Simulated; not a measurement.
Entries from a set of simulations; values are calculated unless marked as measured.

**LiNb in the B2 ordering: lattice stability ahead of a resistivity run**

The structure is cubic, space group Pm-3m (No. 221). The conventional cell has a = 3.094 Å, b = 3.094 Å, c = 3.094 Å, α = 90.00°, β = 90.00°, γ = 90.00°. Li has 8 Nb at 2.68 Å nearest. Nb has 8 Li at 2.68 Å nearest. Farther neighbours are not listed.

```xyz
2
Lattice="3.0942 0.0000 0.0000 0.0000 3.0942 0.0000 0.0000 0.0000 3.0942" Properties=species:S:1:pos:R:3 pbc="T T T"
Li    0.0000    0.0000    0.0000
Nb    1.5471    1.5471    1.5471
```

```
method                                              : DFT PBEsol, scalar-relativistic, plane waves, PAW
program                                             : unnamed code
settings of one run                                 : cutoff 420 eV, 8×8×8 k-mesh, Methfessel-Paxton occupations, smearing width 0.2 eV, 2×2×2 q-mesh
cost                                                : 6 runs, 25 s in all on 4 threads of Intel Xeon Platinum 8488C (Sapphire Rapids), shared host (the runs of this entry)
notes                                               : The structure was built from a prototype and need not be the compound’s stable phase. The program’s warnings: vibrations at or below zero. The structure is a hand-built model.
phonon run of the rows without a label of their own : PBEsol, q 2×2×2, k 8×8×8
softest mode on the q mesh                          : -54.3 cm⁻¹ at q = (0.5, 0, 0.5)
highest frequency, solved or plainly interpolated   : 489 cm⁻¹
```

The lattice is dynamically unstable at this level: a mode at q = (0.5, 0, 0.5) is imaginary, 54.3i cm⁻¹, so no harmonic coupling constant or resistivity is defined for this structure. These meshes are coarse, and single modes of a metal can move by tens of cm⁻¹ with the k mesh. The structure was built by hand as an ordered model, and its stability against other phases was not tested.

[Logs are printed without paths, hosts, clocks, repeated set-up lines and the standing remarks that a program may print on its own settings, such as how far it seeks lower states.]

[Hosts, paths, dates, database ids (printed as entryN), source tags and the programs' standing remarks are cut or masked in the printed files.]
